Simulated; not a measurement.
# Simulated STM of Rh(110)-(2x1)-Mn, hollow site

Aim: Tersoff-Hamann images and vacuum spectra of Rh(110)-(2x1)-Mn, hollow site.

Method: plane-wave DFT, LDA, built-in PAW, in the first sound run; inputs show where later runs differ.

## Step 1: The starting structure

The cell holds 11 atoms: 10 Rh and 1 Mn. Cell: a = 3.800 Å, b = 5.374 Å, c = 24.046 Å, α = 90.0°, β = 90.0°, γ = 90.0°. Vacuum lies along c.

## Step 2: Relaxing the slab

The structure is relaxed first, because levels and dipoles at a surface follow the positions of the outer atoms.

input.yaml

```yaml
crystal:
  lattice:
    - [3.8, 0.0, 0.0]
    - [0.0, 5.374011537, 0.0]
    - [0.0, 0.0, 24.0464181861]
  atoms:
    - { symbol: Rh, position: [0.0, 0.0, 0.3534829983] }
    - { symbol: Rh, position: [0.0, 0.5, 0.3534829983] }
    - { symbol: Rh, position: [0.5, 0.25, 0.4093542252] }
    - { symbol: Rh, position: [0.5, 0.75, 0.4093542252] }
    - { symbol: Rh, position: [0.0, 0.0, 0.465225452] }
    - { symbol: Rh, position: [0.0, 0.5, 0.465225452] }
    - { symbol: Rh, position: [0.5, 0.25, 0.5210966788] }
    - { symbol: Rh, position: [0.5, 0.75, 0.5210966788] }
    - { symbol: Rh, position: [0.0, 0.0, 0.5769679056] }
    - { symbol: Rh, position: [0.0, 0.5, 0.5769679056] }
    - { symbol: Mn, position: [0.5, 0.25, 0.6465170017], spin: 3.5 }
magnetization:
  spin_polarized: true
kpoints:
  mp_grid: { grid: [7, 5, 1] }
hamiltonian:
  xc: lda
scf:
  occupations: { method: fermi_dirac, width: 0.1 }
  convergence: { dr2_threshold: 1.0e-08 }
efield:
  axis: 3
  dipole_correction: true
  ramp_position: 0.97
  ramp_width: 0.06
relax:
  f_tol: 0.015
  max_steps: 90
  constraints: [{ sites: [0, 1, 2, 3] }]
output:
  write_potential: true
  write_density: true
  volumetric_format: npy
```

Run with:

```bash
$ dft run input.yaml --threads 4 --pin off --max-ram 6144MiB --backend cpu --events-out ev --progress --plain --runs-dir out
```

Numbers of over 12 decimals in the logs are rounded to 6 here.

The log of the run:

```text
Engine: dft, x86_64-unknown-linux-gnu
Pseudopotentials: kind: paw
Pseudopotential: Rh, paw, valence charge 17, recommended cutoff 420 eV (normal), Rh.paw
Pseudopotential: Mn, paw, valence charge 15, recommended cutoff 420 eV (normal), Mn.paw
Functional definition: SPW92
  exchange = slater_x
  correlation = pw_c
Crystal: 11 atoms, lattice volume = 491.058 Å³
Basis set: ecut = 420 eV, 9545 PW (Γ)
Bands: 114, of which v1, the nominal top of the filled ones, is band 93 counted from 1 (92 counted from 0)
Symmetry: 4 space group operations
k-points: 12 of 35
Non-local potential: Rh, projectors of the file, l = 0: 3, l = 1: 2, l = 2: 2, l = 3: 1
Non-local potential: Mn, projectors of the file, l = 0: 3, l = 1: 2, l = 2: 3, l = 3: 1
PAW form: soft (Blöchl's): semilocal exchange-correlation on the pseudo side does not see the compensation charge
PAW frozen core: Rh, regenerated for the run's functional, and the local potential with it (the file was generated under x = pbe(κ = 0.804, μ = 0.219515), c = pbe(β = 0.066725))
PAW frozen core: Mn, regenerated for the run's functional, and the local potential with it (the file was generated under x = pbe(κ = 0.804, μ = 0.219515), c = pbe(β = 0.066725))
PAW one-centre angular grid: Rh, 590 points (default); XC on 64 Gauss nodes
PAW one-centre angular grid: Mn, 590 points (default); XC on 64 Gauss nodes
Initial density: superposition of atomic densities (neutral atoms: chi_scale 0, normalization atom)
Starting moments: Σ|m| = 3.5 μB on 1 of 11 sites
Initial wavefunctions: pseudopotential atomic-orbital guess
Functional: x = slater, c = lda
SCF iter   1: F=—  HF=-66624.247571 eV  |F-HF|=—  |Δ(HF+E_count)|=         —  Δρ=3.46e-2 (↑3.46e-2 ↓3.23e-2)  dr2=2.69e1  dr2_m=6.30e-1  M=3.997 μB ∫|m|=4.408 μB  β_m=1.00  ethr=3.10e-3  p=0.000 e·Å  D=1.54e-8 V/Å  ΔV_dip=-0.00 eV  dr2_dipole=7.23e-1  V_vac-E_F(+/−)=5.99/5.99 eV  ⟨swp⟩=8.3  Hψ=12094  notcnv=0  defer=24
Mixer restart at iter 1: flushing history
efield: sawtooth ramp at fractional position 0.9700 (set: `efield.ramp_position`, or a place that a band, a saddle search or an elastic batch's reference lends), width 0.0600; the density the first Hamiltonian is built on has a dipole p = 0.000 e·Å; the dipole correction subtracts the counter field D = 1.54e-8 V/Å, which shifts the + side's vacuum level by -0.00 eV against the − side's; the planar-averaged density in the ramp window peaks in size at 9.3e-7 e/Å³
preconditioner: auto → LDOS  [metal: Δε(μ)=0.003 eV  Ē_g=5.391 eV  σ=0.100 eV  W_gap=0.01  n_scr=108 (ndim 8)  ℏωp=16.5 eV  f_vac=0.597  D(μ)=17.53/eV (n_scr^D=140)]
spin=Collinear: LDOS preconditioning applied to the charge; magnetization (m = ρ↑ − ρ↓) channel mixes plain (no charge-response kernel on spin).
SCF iter   2: F=—  HF=-66619.058531 eV  |F-HF|=—  |Δ(HF+E_count)|=    5.19e0  Δρ=1.38e-2 (↑1.38e-2 ↓1.34e-2)  dr2=6.05e0  dr2_m=1.97e-2  M=4.135 μB ∫|m|=4.675 μB  β_m=0.38  ethr=3.10e-3  p=0.056 e·Å  D=2.06e-2 V/Å  ΔV_dip=-0.49 eV  dr2_dipole=3.78e-1  V_vac-E_F(+/−)=5.24/5.73 eV  ⟨swp⟩=2.6  Hψ=5789  notcnv=0  defer=57
density mixer auto → msr1: a metal under ldos (density of states about μ 2.78 of a free-electron gas's, 108 screened modes)
SCF iter   3: F=—  HF=-66618.434443 eV  |F-HF|=—  |Δ(HF+E_count)|=   6.24e-1  Δρ=5.45e-3 (↑5.45e-3 ↓5.34e-3)  dr2=8.77e-1  dr2_m=1.88e-2  M=4.281 μB ∫|m|=4.899 μB  β_m=0.56  ethr=3.10e-3  p=0.114 e·Å  D=4.20e-2 V/Å  ΔV_dip=-1.01 eV  dr2_dipole=6.83e-2  V_vac-E_F(+/−)=4.50/5.51 eV  ⟨swp⟩=2.2  Hψ=4520  notcnv=0  defer=59
SCF iter   4: F=—  HF=-66618.608181 eV  |F-HF|=—  |Δ(HF+E_count)|=   1.74e-1  Δρ=1.12e-3 (↑1.12e-3 ↓1.08e-3)  dr2=4.53e-2  dr2_m=1.12e-3  M=4.363 μB ∫|m|=5.002 μB  β_m=0.57  ethr=4.74e-4  p=0.142 e·Å  D=5.22e-2 V/Å  ΔV_dip=-1.26 eV  dr2_dipole=1.33e-3  V_vac-E_F(+/−)=4.02/5.28 eV  ⟨swp⟩=2.3  Hψ=3544  notcnv=0  defer=60
SCF iter   5: F=—  HF=-66618.613963 eV  |F-HF|=—  |Δ(HF+E_count)|=         —  Δρ=6.71e-4 (↑5.07e-4 ↓6.71e-4)  dr2=7.45e-3  dr2_m=8.22e-4  M=4.394 μB ∫|m|=5.038 μB  β_m=0.57  ethr=2.45e-5  p=0.148 e·Å  D=5.44e-2 V/Å  ΔV_dip=-1.31 eV  dr2_dipole=3.35e-4  V_vac-E_F(+/−)=3.90/5.21 eV  ⟨swp⟩=2.0  Hψ=4784  notcnv=0  defer=60
SCF iter   6: F=—  HF=-66618.615178 eV  |F-HF|=—  |Δ(HF+E_count)|=   1.21e-3  Δρ=2.99e-4 (↑2.55e-4 ↓2.99e-4)  dr2=1.51e-3  dr2_m=1.69e-4  M=4.396 μB ∫|m|=5.042 μB  β_m=0.69  ethr=4.03e-6  p=0.147 e·Å  D=5.41e-2 V/Å  ΔV_dip=-1.30 eV  dr2_dipole=9.17e-6  V_vac-E_F(+/−)=3.88/5.18 eV  ⟨swp⟩=1.7  Hψ=3275  notcnv=0  defer=60
SCF iter   7: F=—  HF=-66618.615623 eV  |F-HF|=—  |Δ(HF+E_count)|=   4.45e-4  Δρ=7.50e-5 (↑7.50e-5 ↓6.59e-5)  dr2=4.69e-5  dr2_m=1.63e-5  M=4.398 μB ∫|m|=5.046 μB  β_m=0.83  ethr=8.18e-7  p=0.144 e·Å  D=5.30e-2 V/Å  ΔV_dip=-1.27 eV  dr2_dipole=8.85e-6  V_vac-E_F(+/−)=3.87/5.15 eV  ⟨swp⟩=2.0  Hψ=4063  notcnv=0  defer=60
SCF iter   8: F=—  HF=-66618.615662 eV  |F-HF|=—  |Δ(HF+E_count)|=   3.90e-5  Δρ=4.09e-5 (↑4.09e-5 ↓3.15e-5)  dr2=1.67e-5  dr2_m=3.23e-6  M=4.398 μB ∫|m|=5.048 μB  β_m=0.77  ethr=2.54e-8  p=0.142 e·Å  D=5.24e-2 V/Å  ΔV_dip=-1.26 eV  dr2_dipole=1.14e-6  V_vac-E_F(+/−)=3.88/5.14 eV  ⟨swp⟩=2.8  Hψ=5323  notcnv=0  defer=60
SCF iter   9: F=—  HF=-66618.615660 eV  |F-HF|=—  |Δ(HF+E_count)|=   1.62e-6  Δρ=1.80e-5 (↑1.80e-5 ↓1.54e-5)  dr2=4.26e-6  dr2_m=7.16e-7  M=4.398 μB ∫|m|=5.049 μB  β_m=0.73  ethr=9.02e-9  p=0.142 e·Å  D=5.22e-2 V/Å  ΔV_dip=-1.26 eV  dr2_dipole=1.43e-8  V_vac-E_F(+/−)=3.88/5.14 eV  ⟨swp⟩=2.5  Hψ=4538  notcnv=0  defer=60
SCF iter  10: F=—  HF=-66618.615661 eV  |F-HF|=—  |Δ(HF+E_count)|=   4.61e-7  Δρ=1.01e-5 (↑1.01e-5 ↓8.39e-6)  dr2=2.24e-7  dr2_m=3.48e-7  M=4.398 μB ∫|m|=5.049 μB  β_m=0.86  ethr=2.30e-9  p=0.142 e·Å  D=5.22e-2 V/Å  ΔV_dip=-1.25 eV  dr2_dipole=1.36e-8  V_vac-E_F(+/−)=3.88/5.13 eV  ⟨swp⟩=2.3  Hψ=4024  notcnv=0  defer=60
SCF iter  11: F=—  HF=-66618.615661 eV  |F-HF|=—  |Δ(HF+E_count)|=   2.93e-7  Δρ=6.44e-6 (↑6.44e-6 ↓5.49e-6)  dr2=2.26e-7  dr2_m=9.71e-8  M=4.398 μB ∫|m|=5.049 μB  β_m=0.85  ethr=1.21e-10  p=0.141 e·Å  D=5.21e-2 V/Å  ΔV_dip=-1.25 eV  dr2_dipole=8.53e-10  V_vac-E_F(+/−)=3.88/5.13 eV  ⟨swp⟩=2.9  Hψ=5899  notcnv=0  defer=60
SCF iter  12: F=—  HF=-66618.615661 eV  |F-HF|=—  |Δ(HF+E_count)|=   5.88e-8  Δρ=3.50e-6 (↑3.29e-6 ↓3.50e-6)  dr2=1.39e-7  dr2_m=2.42e-8  M=4.398 μB ∫|m|=5.049 μB  β_m=0.74  ethr=1.21e-10  p=0.141 e·Å  D=5.21e-2 V/Å  ΔV_dip=-1.25 eV  dr2_dipole=5.43e-9  V_vac-E_F(+/−)=3.88/5.13 eV  ⟨swp⟩=2.1  Hψ=4922  notcnv=0  defer=60
[...]
preconditioner: auto → LDOS  [metal: Δε(μ)=0.015 eV  Ē_g=5.411 eV  σ=0.100 eV  W_gap=0.04  n_scr=70 (ndim 8)  ℏωp=16.5 eV  f_vac=0.627  D(μ)=17.71/eV (n_scr^D=140)]
spin=Collinear: LDOS preconditioning applied to the charge; magnetization (m = ρ↑ − ρ↓) channel mixes plain (no charge-response kernel on spin).
SCF iter   2: F=—  HF=-66619.762534 eV  |F-HF|=—  |Δ(HF+E_count)|=   8.62e-5  Δρ=3.75e-5 (↑3.69e-5 ↓3.75e-5)  dr2=1.20e-5  dr2_m=2.16e-8  M=3.345 μB ∫|m|=4.659 μB  β_m=0.43  ethr=1.41e-8  p=0.082 e·Å  D=3.03e-2 V/Å  ΔV_dip=-0.73 eV  dr2_dipole=8.66e-7  V_vac-E_F(+/−)=4.23/4.96 eV  ⟨swp⟩=2.0  Hψ=4350  notcnv=0  defer=69
density mixer auto → msr1: a metal under ldos (density of states about μ 2.74 of a free-electron gas's, 108 screened modes)
SCF iter   3: F=—  HF=-66619.762532 eV  |F-HF|=—  |Δ(HF+E_count)|=   1.47e-6  Δρ=1.46e-5 (↑1.46e-5 ↓1.45e-5)  dr2=2.28e-6  dr2_m=2.99e-7  M=3.345 μB ∫|m|=4.659 μB  β_m=0.63  ethr=6.50e-9  p=0.082 e·Å  D=3.03e-2 V/Å  ΔV_dip=-0.73 eV  dr2_dipole=3.51e-7  V_vac-E_F(+/−)=4.23/4.96 eV  ⟨swp⟩=2.2  Hψ=4046  notcnv=0  defer=69
SCF iter   4: F=—  HF=-66619.762532 eV  |F-HF|=—  |Δ(HF+E_count)|=   3.54e-7  Δρ=6.19e-6 (↑6.19e-6 ↓4.22e-6)  dr2=2.75e-7  dr2_m=6.48e-8  M=3.345 μB ∫|m|=4.659 μB  β_m=0.54  ethr=1.23e-9  p=0.082 e·Å  D=3.03e-2 V/Å  ΔV_dip=-0.73 eV  dr2_dipole=3.10e-9  V_vac-E_F(+/−)=4.23/4.96 eV  ⟨swp⟩=2.1  Hψ=3777  notcnv=0  defer=69
SCF iter   5: F=—  HF=-66619.762532 eV  |F-HF|=—  |Δ(HF+E_count)|=   1.72e-8  Δρ=2.03e-6 (↑2.03e-6 ↓1.65e-6)  dr2=5.31e-8  dr2_m=8.81e-9  M=3.345 μB ∫|m|=4.659 μB  β_m=0.70  ethr=1.48e-10  p=0.082 e·Å  D=3.03e-2 V/Å  ΔV_dip=-0.73 eV  dr2_dipole=6.13e-9  V_vac-E_F(+/−)=4.23/4.96 eV  ⟨swp⟩=2.0  Hψ=4181  notcnv=0  defer=69
SCF iter   6: F=—  HF=-66619.762533 eV  |F-HF|=—  |Δ(HF+E_count)|=   3.73e-8  Δρ=1.12e-6 (↑1.12e-6 ↓7.83e-7)  dr2=2.64e-8  dr2_m=1.51e-9  M=3.345 μB ∫|m|=4.659 μB  β_m=0.64  ethr=2.87e-11  p=0.082 e·Å  D=3.03e-2 V/Å  ΔV_dip=-0.73 eV  dr2_dipole=2.46e-9  V_vac-E_F(+/−)=4.23/4.96 eV  ⟨swp⟩=2.0  Hψ=3999  notcnv=0  defer=69
SCF iter   7: F=—  HF=-66619.762533 eV  |F-HF|=—  |Δ(HF+E_count)|=   5.43e-9  Δρ=6.47e-7 (↑4.75e-7 ↓6.47e-7)  dr2=1.19e-8  dr2_m=5.04e-10  M=3.345 μB ∫|m|=4.659 μB  β_m=0.62  ethr=1.43e-11  p=0.082 e·Å  D=3.03e-2 V/Å  ΔV_dip=-0.73 eV  dr2_dipole=2.12e-9  V_vac-E_F(+/−)=4.23/4.96 eV  ⟨swp⟩=2.0  Hψ=3902  notcnv=0  defer=69
SCF iter   8: F=-66619.762533 eV  HF=-66619.762533 eV  |F-HF|=2.91e-10  |Δ(HF+E_count)|=   1.43e-9  Δρ=1.89e-7 (↑1.89e-7 ↓1.59e-7)  dr2=1.43e-10  dr2_m=1.17e-10  M=3.345 μB ∫|m|=4.659 μB  ethr=5.41e-12  p=0.082 e·Å  D=3.03e-2 V/Å  ΔV_dip=-0.73 eV  dr2_dipole=8.07e-12  V_vac-E_F(+/−)=4.23/4.96 eV  ⟨swp⟩=8.1  Hψ=15638  notcnv=0
SCF 7 converged in 8 iterations: F = -66619.762533 eV  dr2 = 1.43e-10
relax step   7: F+E_penalty+E_count = -66619.76253252 eV  Δ(F+E_penalty+E_count) = -5.623e-5 eV  max|allowed force component| = 4.889e-3 eV/Å  Δτ_max = 0.0027 Å  (8 SCF iters, accepted)
NSCF: frozen V_eff on 12 k-points
the band table was solved once a step of the walk had ended and its energy, with any forces and stress, was formed, with the checks that follow a solve (13377 applications of the Hamiltonian). They found nothing against the state; the energy, forces and stress were not computed again (output.eigenvalues in the input reference)
WARN: The output density's exchange-correlation potential varies sharply where the density is thin. Do not read a vacuum level from v_tot or v_xc, or from such a field of the output density. On a cell that repeats whose density bears no net charge and no dipole along the vacuum's axis use v_es (v_loc + v_h of the components); under efield.dipole_correction with no amplitude use v_es + v_field, which holds any externa [...]
SCF converged after 8 iterations
Magnetization: 3.3449 μB (94.1725 up, 90.8275 down)
Absolute magnetization: 4.6540 μB (∫|ρ↑−ρ↓|, with the PAW one-centre terms)
Spin contamination: 1.3526 ħ² per cell (⟨S²⟩ above its minimum at these occupations)
Per-site moments (μB) at R_I (Å): [(-0.048375, 1.058299), (-0.048375, 1.058299), (-0.096987, 1.072815), (-0.017270, 1.083297), (-0.022596, 1.058299), (-0.022596, 1.058299), (-0.040500, 0.980589), (-0.113739, 1.076561), (-0.064682, 1.066471), (-0.064682, 1.066471), (3.461034, 0.980589)]
Free energy (F): -66619.762533 eV
Harris-Foulkes:  -66619.762533 eV  (|F-HF|=2.91e-10)
Internal energy: -66619.183907 eV  (E = F + TS)
E sigma→0 (E₀):  -66619.473220 eV
Entropy (-TS):   -0.578625 eV (-52.602 meV/atom)
Fermi energy:    3.440267 eV
Dipole field:    D = 0.030294 V/Å  (p = 0.082211 e·Å, saw-weighted, corrected)
Work function:   Φ+ = 4.2341 eV   Φ− = 4.9626 eV
Levels:          The Fermi level and band energies are counted from a zero that moves with the ramp; work functions are not
--- Per-component energies (eV) ---
  E_band       = -4433.690963
  E_kinetic    = 6032.391441
  E_local      = -319098.265858  (includes V_loc(G=0)·N_el)
  E_nonlocal   = 3867.254556
  E_hartree    = 155363.456595
  E_xc         = -2308.487175
  E_vxc        = -2913.103436  (∫ρ·V_xc dr)
  E_paw        = -35889.304395  (= ΣΔE_a)
  E_vpaw       = -3052.297781  (= ΣTr[D̂ρ^β])
  E_aug_tail   = 0.007472  (compensation charges beyond the density's cutoff)
  E_efield     = 0.001245  (sawtooth field / dipole correction)
  E_vefield    = 3.406311  (∫n·V_field dr)
  E_ewald      = 125407.153436
  E_core_change = 6.608775  (= ΣΔE_core)
  E_smearing   = -0.578625  (= −TS)
  E_closure    = -0.000000  (closes the sum)
  Σ components = -66619.762533   (vs F -66619.762533, Δ=0.00e0)
--- Forces (eV/Å), atoms counted from 1 ---
  atom   1  Rh     0.00000000    -0.00846061     1.14037522
  atom   2  Rh     0.00000000     0.00846061     1.14037522
  atom   3  Rh     0.00000000     0.00000000    -1.35095285
  atom   4  Rh     0.00000000     0.00000000    -0.92791832
  atom   5  Rh     0.00000000     0.00143537     0.00027825
  atom   6  Rh     0.00000000    -0.00143537     0.00027825
  atom   7  Rh     0.00000000     0.00000000    -0.00192850
  atom   8  Rh     0.00000000     0.00000000    -0.00488919
  atom   9  Rh     0.00000000     0.00341874     0.00344648
  atom  10  Rh     0.00000000    -0.00341874     0.00344648
  atom  11  Mn     0.00000000     0.00000000    -0.00192987
  max |Σ_I F_I| component: 5.81e-4 eV/Å
--- Band table (eV; the first three rows and the last of 24) ---
  k-point 0 ↑: bands = [... 89 lower, 3.2267, 3.4297, 3.4357, 3.5102, 3.5239, 3.6524, 3.8000, 3.9037, ... 17 higher]
  k-point 1 ↑: bands = [... 89 lower, 3.0748, 3.1936, 3.3201, 3.4341, 3.5298, 3.6670, 3.6958, 3.7085, ... 17 higher]
  k-point 2 ↑: bands = [... 89 lower, 2.9120, 2.9912, 3.0122, 3.1018, 3.1757, 3.3717, 3.4125, 3.5212, ... 17 higher]
  k-point 11 ↓: bands = [... 89 lower, 2.9448, 3.0002, 3.3150, 3.4151, 3.5487, 3.5911, 3.7527, 4.0900, ... 17 higher]
--- Relaxed structure (7 steps of the walk, 7 accepted, 0 SCFs on fresh bases) ---
  F+E_penalty+E_count = -66619.76253252 eV   max|allowed force component| = 4.889e-3 eV/Å
  atoms:
    - { symbol: Rh, position: [0.0, 0.0, 0.3534829983] }
    - { symbol: Rh, position: [0.0, 0.5, 0.3534829983] }
    - { symbol: Rh, position: [0.5, 0.25, 0.409354] }
    - { symbol: Rh, position: [0.5, 0.75, 0.409354] }
    - { symbol: Rh, position: [0, -0.000808809, 0.460175] }
    - { symbol: Rh, position: [0, 0.500809, 0.460175] }
    - { symbol: Rh, position: [0.5, 0.25, 0.517510] }
    - { symbol: Rh, position: [0.5, 0.75, 0.520368] }
    - { symbol: Rh, position: [0, 0.000897946, 0.569280] }
    - { symbol: Rh, position: [0, 0.499102, 0.569280] }
    - { symbol: Mn, position: [0.5, 0.25, 0.616368] }
```

Run time: 4.1 min. Hardware: 4 threads of Intel Xeon Platinum 8375C at 2.90GHz (Ice Lake), shared host; peak memory 1.9 GiB; 15 min of CPU time.

Relaxation path:

| step | energy less that of the first step (eV) | largest force component (eV/Å) |
| --- | --- | --- |
| 1 | 0.0000 | 2.3969 |
| 2 | -0.4958 | 2.0340 |
| 3 | -0.8617 | 1.3106 |
| 4 | -1.0851 | 0.5027 |
| 5 | -1.1419 | 0.1687 |
| 6 | -1.1468 | 0.0260 |
| 7 | -1.1469 | 0.0049 |

The run keeps the 4 symmetry operations that it works with, so distortions that break them were not tested.

The atoms that moved most (Å):

| atom | dx | dy | dz | length |
| --- | --- | --- | --- | --- |
| Mn11 | 0.000 | 0.000 | -0.725 | 0.725 |
| Rh9 | 0.000 | 0.005 | -0.185 | 0.185 |
| Rh10 | 0.000 | -0.005 | -0.185 | 0.185 |
| Rh6 | 0.000 | 0.004 | -0.121 | 0.122 |
| Rh5 | 0.000 | -0.004 | -0.121 | 0.122 |
| Rh7 | 0.000 | 0.000 | -0.086 | 0.086 |
| Rh8 | 0.000 | 0.000 | -0.018 | 0.018 |

Final coordinates:

```cif
data_structure
_symmetry_space_group_name_H-M 'P 1'
_symmetry_Int_Tables_number 1
_cell_length_a 3.8000
_cell_length_b 5.3740
_cell_length_c 24.0464
_cell_angle_alpha 90.000
_cell_angle_beta 90.000
_cell_angle_gamma 90.000
_cell_volume 491.06
loop_
_atom_site_label
_atom_site_type_symbol
_atom_site_fract_x
_atom_site_fract_y
_atom_site_fract_z
_atom_site_occupancy
Rh1 Rh 0.00000 0.00000 0.35348 1
Rh2 Rh 0.00000 0.50000 0.35348 1
Rh3 Rh 0.50000 0.25000 0.40935 1
Rh4 Rh 0.50000 0.75000 0.40935 1
Rh5 Rh 0.00000 0.99919 0.46018 1
Rh6 Rh 0.00000 0.50081 0.46018 1
Rh7 Rh 0.50000 0.25000 0.51751 1
Rh8 Rh 0.50000 0.75000 0.52037 1
Rh9 Rh 0.00000 0.00090 0.56928 1
Rh10 Rh 0.00000 0.49910 0.56928 1
Mn11 Mn 0.50000 0.25000 0.61637 1
```

Numbers from this step:

| Property | Result |
| --- | --- |
| energy at zero smearing | -66619.4732 eV |
| total moment | 3.345 μB |
| work function, upper face | 4.234 eV |
| work function, lower face | 4.963 eV |
| dipole along the normal | 0.08221 e·Å |
| step between the vacuum levels | -0.7285 eV |

Site moment by atom:

| atom | site moment (μB) |
| --- | --- |
| Rh1 | -0.05 |
| Rh2 | -0.05 |
| Rh3 | -0.10 |
| Rh4 | -0.02 |
| Rh5 | -0.02 |
| Rh6 | -0.02 |
| Rh7 | -0.04 |
| Rh8 | -0.11 |
| Rh9 | -0.06 |
| Rh10 | -0.06 |
| Mn11 | 3.46 |

The relaxation took 7 steps and lowered the energy by 1.1 eV; the largest force on the free atoms ends at 0.0049 eV/Å.

The work function of the upper face is 4.23 eV.

(Part 1 of 3 ends here.)

[Logs are printed without paths, hosts, clocks, repeated set-up lines and the standing remarks that a program may print on its own settings, such as how far it seeks lower states.]

[Hosts, paths, dates, database ids (printed as entryN), source tags and the programs' standing remarks are cut or masked in the printed files.]
